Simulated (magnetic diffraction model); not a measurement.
# Which magnetic order? RbCrS2

Space group P6_3/mmc (no. 194), a = 4.0450 Å, c = 15.6790 Å.

```csv
site,atom,x,y,z
2c,Rb,2/3,1/3,3/4
2a,Cr,0,0,1/2
4f,S,2/3,1/3,0.9128
```

The compound is invented for this exercise: a known structure type with other elements, its cell scaled to their sizes and not relaxed.

Only Cr is taken to order (form factors of Cr3+); orders and moment sizes are assumed, and not adapted to the symmetry. Radiation: neutrons of λ = 2.36 Å, 3° to 85°; isotropic B of 0.41 Å² (Rb), 0.55 Å² (Cr) and 0.56 Å² (S). The intensities are simulated: I ∝ L Σ (|F_N|² + |F_M⊥|²) for unpolarised neutrons, with F_M = 2.695 fm/μB × Σ f(s) S exp(2πi Q·r) exp(−B s²) at Q = H ± k (one set where k and −k are equivalent), only the part normal to Q counting and L = 1/(sin²θ cos θ). For collinear order S is the moment m, which repeats by lattice and centring translations R with the sign exp(−2πi k·R). Form factors are spin-only for 3d ions and dipole or tabulated for f ions, scattering lengths are Sears's of 1992, and absorption is left out. A label names one of the reflections at its angle. The strongest nuclear line in the range is 100, and lines under 0.2 are left out.

Above the ordering temperature:

```
2θ (°)    index      I
 17.31  (0 0 2)    0.8
 35.04  (0 0 4)   15.7
 39.37  (1 0 0)    5.3
 40.38  (1 0 1)  100.0
 43.30  (1 0 2)   40.1
 47.85  (1 0 3)    1.5
 53.69  (0 0 6)   11.0
 53.71  (1 0 4)    2.4
 60.67  (1 0 5)   42.7
 68.58  (1 0 6)   54.1
 71.39  (1 1 0)   69.0
 74.04  (0 0 8)    6.5
 74.10  (1 1 2)    0.4
 77.41  (1 0 7)   39.9
 82.07  (1 1 4)   23.8
 84.71  (2 0 0)    1.6
```

Below it (cell unchanged):

```
2θ (°)      I
 17.31   39.8
 35.04   23.5
 39.37   13.9
 40.38  100.0
 43.30   55.7
 47.85    1.5
 53.69   13.4
 53.71   12.8
 60.67   42.7
 68.58   59.5
 71.39   70.5
 74.04    7.3
 74.10    3.1
 77.41   39.9
 82.07   26.0
 84.71    2.4
```

**Question.** Find the propagation vector, then choose among these models:
A. collinear moments along [100], 2.29 μB on Cr; signs + at (0, 0, 1/2), − at (0, 0, 0)
B. collinear moments along [001], 2.29 μB on Cr; signs + at (0, 0, 1/2), + at (0, 0, 0)
C. collinear moments along [100], 2.29 μB on Cr; signs + at (0, 0, 1/2), + at (0, 0, 0)
D. collinear moments along [001], 2.29 μB on Cr; signs + at (0, 0, 1/2), − at (0, 0, 0)

No line moves, and magnetic intensity falls on nuclear lines such as the one at 17.31°, so the magnetic cell equals the chemical primitive cell: k = 0.

Magnetic intensity, observed (below minus above) and for each model:

| 2θ (°) | index | observed | A | B | C | D |
| --- | --- | --- | --- | --- | --- | --- |
| 8.63 | (0 0 1) | <0.2 | 165.2 | <0.2 | <0.2 | <0.2 |
| 17.31 | (0 0 2) | 39.0 | <0.2 | <0.2 | 39.0 | <0.2 |
| 26.10 | (0 0 3) | <0.2 | 15.7 | <0.2 | <0.2 | <0.2 |
| 39.37 | (1 0 0) | 8.6 | <0.2 | 17.2 | 8.6 | <0.2 |
| 40.38 | (1 0 1) | <0.2 | 16.9 | <0.2 | <0.2 | 30.7 |
| 43.30 | (1 0 2) | 15.6 | <0.2 | 22.2 | 15.6 | <0.2 |
| 47.85 | (1 0 3) | <0.2 | 13.2 | <0.2 | <0.2 | 13.9 |
| 53.71 | (1 0 4) | 10.4 | <0.2 | 8.0 | 10.4 | <0.2 |

Model C matches.

The absence at (0 0 1) is telling: the sublattices cancel there.

The structure used: k = (0 0 0), collinear moments along [100], 2.29 μB on Cr; signs + at (0, 0, 1/2), + at (0, 0, 0).

[Logs are printed without paths, hosts, clocks, repeated set-up lines and the standing remarks that a program may print on its own settings, such as how far it seeks lower states.]
